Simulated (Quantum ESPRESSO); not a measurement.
# AlP/GaP(110) interfaces, stepped through the in-plane cubic lattice constant, part 9 of 10

Aim: how the results for AlP/GaP(110) interfaces change with the in-plane cubic lattice constant.

Quantum ESPRESSO 7.5; plane-wave DFT, PBE, GBRV ultrasoft pseudopotentials.

So far. Step 17 (Relaxing cell and ions, 5.533 Å):  The last row is no step: it is a fresh SCF in the final cell with a new plane-wave basis, +0 meV from the row before. Step 19 (Variable-cell relaxation, 5.533 Å):  The last row is no step: it is a fresh SCF in the final cell with a new plane-wave basis, +0 meV from the row before.

The structure was built from a prototype and need not be the compound's stable phase.

## (23) Relaxing cell and ions, 5.55 Å

System of this step: AlP, held at a = 5.55 Å in the (110) plane. The structure is orthorhombic, space group Imm2 (No. 44). The conventional cell has a = 3.887 Å, b = 3.924 Å, c = 5.550 Å, α = 90.00°, β = 90.00°, γ = 90.00°. Nearest to Al lie 4 P at 2.39 to 2.40 Å. P has 4 Al at 2.39 to 2.40 Å nearest. Farther neighbours are not listed.

The input, m7.first.relax.in:

```
&control
  prefix = 'm7.first.relax'
  outdir = './out'
  pseudo_dir = './pseudo'
  nstep = 70
  forc_conv_thr = 0.0004
  calculation = 'vc-relax'
/
&system
  ibrav = 0
  nat = 4
  ntyp = 2
  ecutwfc = 48
  ecutrho = 240
  occupations = 'smearing'
  smearing = 'fd'
  degauss = 0.002
/
&electrons
  conv_thr = 1e-09
  mixing_beta = 0.4
  electron_maxstep = 120
/
&ions
/
&cell
  cell_dofree = 'z'
  press_conv_thr = 0.4
/
ATOMIC_SPECIES
  Al  26.9815  al_pbe_v1.uspp.F.UPF
  P   30.9738  p_pbe_v1.5.uspp.F.UPF
CELL_PARAMETERS angstrom
  5.55000000000000 0.00000000000000 0.00000000000000
  0.00000000000000 3.92444263558534 0.00000000000000
  0.00000000000000 0.00000000000000 3.88716043054728
ATOMIC_POSITIONS crystal
  Al  0.000000000000 0.000000000000 0.000000000000
  P   0.250000000000 0.500000000000 0.000000000000
  Al  0.500000000000 0.500000000000 0.500000000000
  P   0.750000000000 0.000000000000 0.500000000000
K_POINTS automatic
  3 4 4 0 0 0
```

Command:

```console
OMP_NUM_THREADS=1 mpirun -n 4 pw.x -nk 2 -in m7.first.relax.in > m7.first.relax.out
```

The log of the run:

```text
[banner, memory and clock lines left out]
Program PWSCF v.7.5 starts
[...]
Message from routine setup:
[...]
number of electrons       =        16.00
     number of Kohn-Sham states=           12
     kinetic-energy cutoff     =      48.0000  Ry
     charge density cutoff     =     240.0000  Ry
[...]
number of k points=    18  Fermi-Dirac smearing, width (Ry)=  0.0020
[...]
Dense  grid:    35963 G-vectors     FFT dimensions: (  54,  40,  40)
[...]
Starting wfcs are   16 randomized atomic wfcs
[...]
estimated scf accuracy    <       0.18502374 Ry
[...]
estimated scf accuracy    <       0.02689809 Ry
[...]
estimated scf accuracy    <       0.00454643 Ry
[...]
estimated scf accuracy    <       0.00002419 Ry
[...]
estimated scf accuracy    <       0.00000728 Ry
[...]
estimated scf accuracy    <       0.00000024 Ry
[...]
estimated scf accuracy    <       0.00000009 Ry
[...]
estimated scf accuracy    <          3.4E-09 Ry
[...]
estimated scf accuracy    <          2.1E-09 Ry
[...]
the Fermi energy is     5.4461 ev
!    total energy              =     -44.63059051 Ry
     estimated scf accuracy    <          5.6E-10 Ry
     smearing contrib. (-TS)   =      -0.00000000 Ry
     internal energy E=F+TS    =     -44.63059051 Ry
[...]
one-electron contribution =       6.37963515 Ry
     hartree contribution      =       3.83167307 Ry
     xc contribution           =     -20.41878657 Ry
     ewald contribution        =     -34.42311216 Ry
     convergence has been achieved in  10 iterations
[...]
Total force =     0.005149     Total SCF correction =     0.000018
[...]
estimated scf accuracy    <       0.00000096 Ry
[...]
estimated scf accuracy    <       0.00000018 Ry
[...]
estimated scf accuracy    <       0.00000002 Ry
[...]
the Fermi energy is     5.4403 ev
!    total energy              =     -44.63061194 Ry
     estimated scf accuracy    <          8.7E-10 Ry
     smearing contrib. (-TS)   =      -0.00000000 Ry
     internal energy E=F+TS    =     -44.63061194 Ry
[...]
one-electron contribution =       6.37760026 Ry
     hartree contribution      =       3.83188490 Ry
     xc contribution           =     -20.41840994 Ry
     ewald contribution        =     -34.42168716 Ry
     convergence has been achieved in   4 iterations
[...]
Total force =     0.003098     Total SCF correction =     0.000036
[...]
estimated scf accuracy    <       0.00000096 Ry
[...]
estimated scf accuracy    <       0.00000019 Ry
[...]
estimated scf accuracy    <       0.00000002 Ry
[...]
estimated scf accuracy    <          8.4E-10 Ry
[...]
estimated scf accuracy    <          9.7E-11 Ry
[...]
the Fermi energy is     5.4364 ev
!    total energy              =     -44.63062349 Ry
     estimated scf accuracy    <          5.8E-12 Ry
     smearing contrib. (-TS)   =      -0.00000000 Ry
     internal energy E=F+TS    =     -44.63062349 Ry
[...]
one-electron contribution =       6.37850189 Ry
     hartree contribution      =       3.83164223 Ry
     xc contribution           =     -20.41843292 Ry
     ewald contribution        =     -34.42233469 Ry
     convergence has been achieved in   6 iterations
[...]
Total force =     0.000955     Total SCF correction =     0.000003
[...]
estimated scf accuracy    <       0.00000020 Ry
[...]
estimated scf accuracy    <       0.00000005 Ry
[...]
estimated scf accuracy    <          4.4E-09 Ry
[...]
estimated scf accuracy    <          6.6E-10 Ry
[...]
estimated scf accuracy    <          1.8E-11 Ry
[...]
the Fermi energy is     5.4372 ev
!    total energy              =     -44.63062561 Ry
     estimated scf accuracy    <          7.7E-12 Ry
     smearing contrib. (-TS)   =      -0.00000000 Ry
     internal energy E=F+TS    =     -44.63062561 Ry
[...]
one-electron contribution =       6.38225339 Ry
     hartree contribution      =       3.83097841 Ry
     xc contribution           =     -20.41887817 Ry
     ewald contribution        =     -34.42497924 Ry
     convergence has been achieved in   6 iterations
[...]
Total force =     0.000024     Total SCF correction =     0.000003
[...]
estimated scf accuracy    <       0.00000002 Ry
[...]
estimated scf accuracy    <          6.0E-09 Ry
[...]
estimated scf accuracy    <          2.1E-10 Ry
[...]
estimated scf accuracy    <          1.9E-11 Ry
[...]
the Fermi energy is     5.4396 ev
!    total energy              =     -44.63062622 Ry
     estimated scf accuracy    <          6.3E-13 Ry
     smearing contrib. (-TS)   =      -0.00000000 Ry
     internal energy E=F+TS    =     -44.63062622 Ry
[...]
one-electron contribution =       6.38602754 Ry
     hartree contribution      =       3.83034592 Ry
     xc contribution           =     -20.41936066 Ry
     ewald contribution        =     -34.42763902 Ry
     convergence has been achieved in   5 iterations
[...]
Total force =     0.000188     Total SCF correction =     0.000000
[...]
estimated scf accuracy    <       0.00000003 Ry
[...]
estimated scf accuracy    <          6.0E-09 Ry
[...]
estimated scf accuracy    <          2.5E-10 Ry
[...]
estimated scf accuracy    <          6.1E-11 Ry
[...]
the Fermi energy is     5.4427 ev
!    total energy              =     -44.63062660 Ry
     estimated scf accuracy    <          4.1E-12 Ry
     smearing contrib. (-TS)   =      -0.00000000 Ry
     internal energy E=F+TS    =     -44.63062660 Ry
[...]
one-electron contribution =       6.39014610 Ry
     hartree contribution      =       3.82966443 Ry
     xc contribution           =     -20.41989622 Ry
     ewald contribution        =     -34.43054092 Ry
     convergence has been achieved in   5 iterations
[...]
Total force =     0.000136     Total SCF correction =     0.000000
[...]
number of electrons       =        16.00
     number of Kohn-Sham states=           12
     kinetic-energy cutoff     =      48.0000  Ry
     charge density cutoff     =     240.0000  Ry
[...]
number of k points=    18  Fermi-Dirac smearing, width (Ry)=  0.0020
[...]
Dense  grid:    35931 G-vectors     FFT dimensions: (  54,  40,  40)
[...]
Starting wfcs are   16 randomized atomic wfcs
[...]
estimated scf accuracy    <       0.18956713 Ry
[...]
estimated scf accuracy    <       0.02537817 Ry
[...]
estimated scf accuracy    <       0.00431668 Ry
[...]
estimated scf accuracy    <       0.00001840 Ry
[...]
estimated scf accuracy    <       0.00000742 Ry
[...]
estimated scf accuracy    <       0.00001421 Ry
[...]
estimated scf accuracy    <       0.00000013 Ry
[...]
estimated scf accuracy    <       0.00000005 Ry
[...]
estimated scf accuracy    <          4.9E-09 Ry
[...]
estimated scf accuracy    <          2.7E-10 Ry
[...]
estimated scf accuracy    <          1.5E-10 Ry
[...]
estimated scf accuracy    <          1.3E-11 Ry
[...]
the Fermi energy is     5.3507 ev
!    total energy              =     -44.63062657 Ry
     estimated scf accuracy    <          1.9E-13 Ry
     smearing contrib. (-TS)   =      -0.00000000 Ry
     internal energy E=F+TS    =     -44.63062657 Ry
[...]
one-electron contribution =       6.39014600 Ry
     hartree contribution      =       3.82966453 Ry
     xc contribution           =     -20.41989618 Ry
     ewald contribution        =     -34.43054092 Ry
     convergence has been achieved in  13 iterations
[...]
Total force =     0.000135     Total SCF correction =     0.000000
[...]
```

The job ended after 21 s (4 MPI ranks of Arm Neoverse V2, shared host; peak memory 0.34 GiB; 83 s of CPU time).

Little changed from the start: no atom moved by 0.005 Å and no cell edge by 0.1 %.

 The last row is no step: it is a fresh SCF in the final cell with a new plane-wave basis, +0 meV from the row before.

Read from the output:

```
free energy  : -607.2306 eV
Fermi energy : 5.351 eV
```

## (24) Self-consistent run, 5.55 Å

The input, m7.first.bulk.in:

```
&control
  prefix = 'm7.first.bulk'
  outdir = './out'
  pseudo_dir = './pseudo'
  calculation = 'scf'
  tprnfor = .true.
/
&system
  ibrav = 0
  nat = 4
  ntyp = 2
  ecutwfc = 40
  ecutrho = 200
  occupations = 'smearing'
  smearing = 'fd'
  degauss = 0.002
  nbnd = 12
/
&electrons
  conv_thr = 1e-09
  mixing_beta = 0.4
  electron_maxstep = 120
/
ATOMIC_SPECIES
  Al  26.9815  al_pbe_v1.uspp.F.UPF
  P   30.9738  p_pbe_v1.5.uspp.F.UPF
CELL_PARAMETERS angstrom
  5.55000000000000 0.00000000000000 0.00000000000000
  0.00000000000000 3.92444263600000 0.00000000000000
  0.00000000000000 0.00000000000000 3.88487084000000
ATOMIC_POSITIONS crystal
  Al  0.000700012500 0.000000000000 0.000000000000
  P   0.249299952200 0.500000000000 0.000000000000
  Al  0.500700009000 0.500000000000 0.500000000000
  P   0.749300026300 0.000000000000 0.500000000000
K_POINTS automatic
  6 8 8 0 0 0
```

Command:

```console
OMP_NUM_THREADS=1 mpirun -n 4 pw.x -nk 4 -in m7.first.bulk.in > m7.first.bulk.out
```

The log of the run:

```text
[banner, memory and clock lines left out]
Program PWSCF v.7.5 starts
[...]
Message from routine setup:
[...]
number of electrons       =        16.00
     number of Kohn-Sham states=           12
     kinetic-energy cutoff     =      40.0000  Ry
     charge density cutoff     =     200.0000  Ry
[...]
number of k points=   100  Fermi-Dirac smearing, width (Ry)=  0.0020
[...]
Dense  grid:    27263 G-vectors     FFT dimensions: (  48,  36,  36)
[...]
Starting wfcs are   16 randomized atomic wfcs
[...]
estimated scf accuracy    <       0.18110197 Ry
[...]
estimated scf accuracy    <       0.02615054 Ry
[...]
estimated scf accuracy    <       0.00446238 Ry
[...]
estimated scf accuracy    <       0.00002213 Ry
[...]
estimated scf accuracy    <       0.00000623 Ry
[...]
estimated scf accuracy    <       0.00000070 Ry
[...]
estimated scf accuracy    <       0.00000027 Ry
[...]
estimated scf accuracy    <       0.00000001 Ry
[...]
the Fermi energy is     5.4357 ev
!    total energy              =     -44.63521745 Ry
     estimated scf accuracy    <          8.4E-10 Ry
     smearing contrib. (-TS)   =      -0.00000000 Ry
     internal energy E=F+TS    =     -44.63521745 Ry
[...]
one-electron contribution =       6.39412010 Ry
     hartree contribution      =       3.81591865 Ry
     xc contribution           =     -20.41471528 Ry
     ewald contribution        =     -34.43054092 Ry
     convergence has been achieved in   9 iterations
[...]
Total force =     0.000083     Total SCF correction =     0.000009
[...]
```

Run time: 11 s. Hardware: 4 MPI ranks; peak memory 0.35 GiB; 42 s of CPU time.

Numbers from this step:

| Quantity | Value |
| --- | --- |
| free energy | -607.2931 eV |
| Fermi energy | 5.436 eV |
| valence top, on the run's zero | 4.696 eV |
| conduction bottom, on the run's zero | 6.296 eV |
| gap by band count | 1.600 eV |

## (25) Variable-cell relaxation, 5.55 Å

System of this step: GaP, held at a = 5.55 Å in the (110) plane. It takes space group Imm2 (No. 44, orthorhombic). Conventional cell: a = 3.887 Å, b = 3.924 Å, c = 5.550 Å, α = 90.00°, β = 90.00°, γ = 90.00°. Ga has 4 P at 2.39 to 2.40 Å nearest. P has 4 Ga at 2.39 to 2.40 Å nearest. Farther neighbours are not listed.

The input, m7.relax.in:

```
&control
  prefix = 'm7.relax'
  outdir = './out'
  pseudo_dir = './pseudo'
  nstep = 70
  forc_conv_thr = 0.0004
  calculation = 'vc-relax'
/
&system
  ibrav = 0
  nat = 4
  ntyp = 2
  ecutwfc = 48
  ecutrho = 240
  occupations = 'smearing'
  smearing = 'fd'
  degauss = 0.002
/
&electrons
  conv_thr = 1e-09
  mixing_beta = 0.4
  electron_maxstep = 120
/
&ions
/
&cell
  cell_dofree = 'z'
  press_conv_thr = 0.4
/
ATOMIC_SPECIES
  Ga  69.7230  ga_pbe_v1.4.uspp.F.UPF
  P   30.9738  p_pbe_v1.5.uspp.F.UPF
CELL_PARAMETERS angstrom
  5.55000000000000 0.00000000000000 0.00000000000000
  0.00000000000000 3.92444263558534 0.00000000000000
  0.00000000000000 0.00000000000000 3.88716043054728
ATOMIC_POSITIONS crystal
  Ga  0.000000000000 0.000000000000 0.000000000000
  P   0.250000000000 0.500000000000 0.000000000000
  Ga  0.500000000000 0.500000000000 0.500000000000
  P   0.750000000000 0.000000000000 0.500000000000
K_POINTS automatic
  3 4 4 0 0 0
```

Command:

```console
OMP_NUM_THREADS=1 mpirun -n 4 pw.x -nk 2 -in m7.relax.in > m7.relax.out
```

The log of the run:

```text
[banner, memory and clock lines left out]
Program PWSCF v.7.5 starts
[...]
Message from routine setup:
[...]
number of electrons       =        48.00
     number of Kohn-Sham states=           29
     kinetic-energy cutoff     =      48.0000  Ry
     charge density cutoff     =     240.0000  Ry
[...]
number of k points=    18  Fermi-Dirac smearing, width (Ry)=  0.0020
[...]
Dense  grid:    35963 G-vectors     FFT dimensions: (  54,  40,  40)
[...]
Starting wfcs are   32 randomized atomic wfcs
[...]
estimated scf accuracy    <      13.99987042 Ry
[...]
estimated scf accuracy    <       1.78483775 Ry
[...]
estimated scf accuracy    <       0.19289816 Ry
[...]
estimated scf accuracy    <       0.00422565 Ry
[...]
estimated scf accuracy    <       0.00057331 Ry
[...]
estimated scf accuracy    <       0.00034913 Ry
[...]
estimated scf accuracy    <       0.00000878 Ry
[...]
estimated scf accuracy    <       0.00000436 Ry
[...]
estimated scf accuracy    <       0.00000013 Ry
[...]
estimated scf accuracy    <       0.00000004 Ry
[...]
estimated scf accuracy    <       0.00000001 Ry
[...]
the Fermi energy is     7.8499 ev
!    total energy              =    -861.84012338 Ry
     estimated scf accuracy    <          8.1E-11 Ry
     smearing contrib. (-TS)   =      -0.00000000 Ry
     internal energy E=F+TS    =    -861.84012338 Ry
[...]
one-electron contribution =    -802.31102480 Ry
     hartree contribution      =     417.09843630 Ry
     xc contribution           =    -108.92522287 Ry
     ewald contribution        =    -367.70231201 Ry
     convergence has been achieved in  12 iterations
[...]
Total force =     0.004578     Total SCF correction =     0.000008
[...]
estimated scf accuracy    <       0.00000038 Ry
[...]
estimated scf accuracy    <       0.00000009 Ry
[...]
estimated scf accuracy    <          6.8E-09 Ry
[...]
the Fermi energy is     7.8497 ev
!    total energy              =    -861.84014046 Ry
     estimated scf accuracy    <          9.8E-11 Ry
     smearing contrib. (-TS)   =      -0.00000000 Ry
     internal energy E=F+TS    =    -861.84014046 Ry
[...]
one-electron contribution =    -802.30882511 Ry
     hartree contribution      =     417.09728196 Ry
     xc contribution           =    -108.92516302 Ry
     ewald contribution        =    -367.70343429 Ry
     convergence has been achieved in   4 iterations
[...]
Total force =     0.002905     Total SCF correction =     0.000063
[...]
estimated scf accuracy    <       0.00000042 Ry
[...]
estimated scf accuracy    <       0.00000011 Ry
[...]
estimated scf accuracy    <          6.8E-09 Ry
[...]
estimated scf accuracy    <          9.1E-11 Ry
[...]
estimated scf accuracy    <          3.3E-11 Ry
[...]
the Fermi energy is     7.8529 ev
!    total energy              =    -861.84015118 Ry
     estimated scf accuracy    <          4.7E-12 Ry
     smearing contrib. (-TS)   =      -0.00000000 Ry
     internal energy E=F+TS    =    -861.84015118 Ry
[...]
one-electron contribution =    -802.26815339 Ry
     hartree contribution      =     417.08076073 Ry
     xc contribution           =    -108.92549356 Ry
     ewald contribution        =    -367.72726495 Ry
     convergence has been achieved in   6 iterations
[...]
Total force =     0.001135     Total SCF correction =     0.000019
[...]
estimated scf accuracy    <       0.00000026 Ry
[...]
estimated scf accuracy    <       0.00000007 Ry
[...]
estimated scf accuracy    <          4.0E-09 Ry
[...]
estimated scf accuracy    <          3.2E-10 Ry
[...]
estimated scf accuracy    <          2.2E-11 Ry
[...]
the Fermi energy is     7.8591 ev
!    total energy              =    -861.84015441 Ry
     estimated scf accuracy    <          2.4E-12 Ry
     smearing contrib. (-TS)   =      -0.00000000 Ry
     internal energy E=F+TS    =    -861.84015441 Ry
[...]
one-electron contribution =    -802.19327129 Ry
     hartree contribution      =     417.05057371 Ry
     xc contribution           =    -108.92618453 Ry
     ewald contribution        =    -367.77127230 Ry
     convergence has been achieved in   6 iterations
[...]
Total force =     0.000135     Total SCF correction =     0.000009
[...]
estimated scf accuracy    <       0.00000002 Ry
[...]
estimated scf accuracy    <          3.0E-09 Ry
[...]
estimated scf accuracy    <          2.7E-10 Ry
[...]
estimated scf accuracy    <          5.4E-11 Ry
[...]
the Fermi energy is     7.8628 ev
!    total energy              =    -861.84015493 Ry
     estimated scf accuracy    <          3.8E-12 Ry
     smearing contrib. (-TS)   =      -0.00000000 Ry
     internal energy E=F+TS    =    -861.84015493 Ry
[...]
one-electron contribution =    -802.14985781 Ry
     hartree contribution      =     417.03316340 Ry
     xc contribution           =    -108.92661295 Ry
     ewald contribution        =    -367.79684757 Ry
     convergence has been achieved in   5 iterations
[...]
Total force =     0.000221     Total SCF correction =     0.000009
[...]
estimated scf accuracy    <       0.00000002 Ry
[...]
estimated scf accuracy    <          3.2E-09 Ry
[...]
estimated scf accuracy    <          2.1E-10 Ry
[...]
estimated scf accuracy    <          5.6E-11 Ry
[...]
the Fermi energy is     7.8668 ev
!    total energy              =    -861.84015529 Ry
     estimated scf accuracy    <          4.3E-12 Ry
     smearing contrib. (-TS)   =      -0.00000000 Ry
     internal energy E=F+TS    =    -861.84015529 Ry
[...]
one-electron contribution =    -802.10236673 Ry
     hartree contribution      =     417.01413633 Ry
     xc contribution           =    -108.92708665 Ry
     ewald contribution        =    -367.82483824 Ry
     convergence has been achieved in   5 iterations
[...]
Total force =     0.000105     Total SCF correction =     0.000004
[...]
number of electrons       =        48.00
     number of Kohn-Sham states=           29
     kinetic-energy cutoff     =      48.0000  Ry
     charge density cutoff     =     240.0000  Ry
[...]
number of k points=    18  Fermi-Dirac smearing, width (Ry)=  0.0020
[...]
Dense  grid:    35923 G-vectors     FFT dimensions: (  54,  40,  40)
[...]
Starting wfcs are   32 randomized atomic wfcs
[...]
estimated scf accuracy    <      15.22530458 Ry
[...]
estimated scf accuracy    <       2.20617368 Ry
[...]
estimated scf accuracy    <       0.25179497 Ry
[...]
estimated scf accuracy    <       0.00368610 Ry
[...]
estimated scf accuracy    <       0.00068333 Ry
[...]
estimated scf accuracy    <       0.00051174 Ry
[...]
estimated scf accuracy    <       0.00000390 Ry
[...]
estimated scf accuracy    <       0.00000363 Ry
[...]
estimated scf accuracy    <       0.00000005 Ry
[...]
estimated scf accuracy    <          9.3E-09 Ry
[...]
estimated scf accuracy    <          5.9E-09 Ry
[...]
estimated scf accuracy    <          4.8E-11 Ry
[...]
estimated scf accuracy    <          1.3E-11 Ry
[...]
the Fermi energy is     7.8590 ev
!    total energy              =    -861.84014429 Ry
     estimated scf accuracy    <          8.6E-13 Ry
     smearing contrib. (-TS)   =      -0.00000000 Ry
     internal energy E=F+TS    =    -861.84014429 Ry
[...]
one-electron contribution =    -802.10236617 Ry
     hartree contribution      =     417.01414823 Ry
     xc contribution           =    -108.92708811 Ry
     ewald contribution        =    -367.82483824 Ry
     convergence has been achieved in  14 iterations
[...]
Total force =     0.000107     Total SCF correction =     0.000001
[...]
```

Elapsed: 50 s, on 4 MPI ranks; peak memory 0.37 GiB; 3.3 min of CPU time.

Little changed from the start: no atom moved by 0.005 Å and no cell edge by 0.1 %.

 The last row is no step: it is a fresh SCF in the final cell with a new plane-wave basis, +0 meV from the row before.

Read from the output:

* free energy: -11725.9325 eV
* Fermi energy: 7.859 eV

(Part 9 of 10 ends here.)

[Logs are printed without paths, hosts, clocks, repeated set-up lines and the standing remarks that a program may print on its own settings, such as how far it seeks lower states.]

[Hosts, paths, dates, database ids (printed as entryN), source tags and the programs' standing remarks are cut or masked in the printed files.]

[Maps of the electrostatic potential energy from the unnamed code leave out the sawtooth potential of an applied field or a dipole correction, so their vacuum need not be flat; planar profiles and work functions include it.]
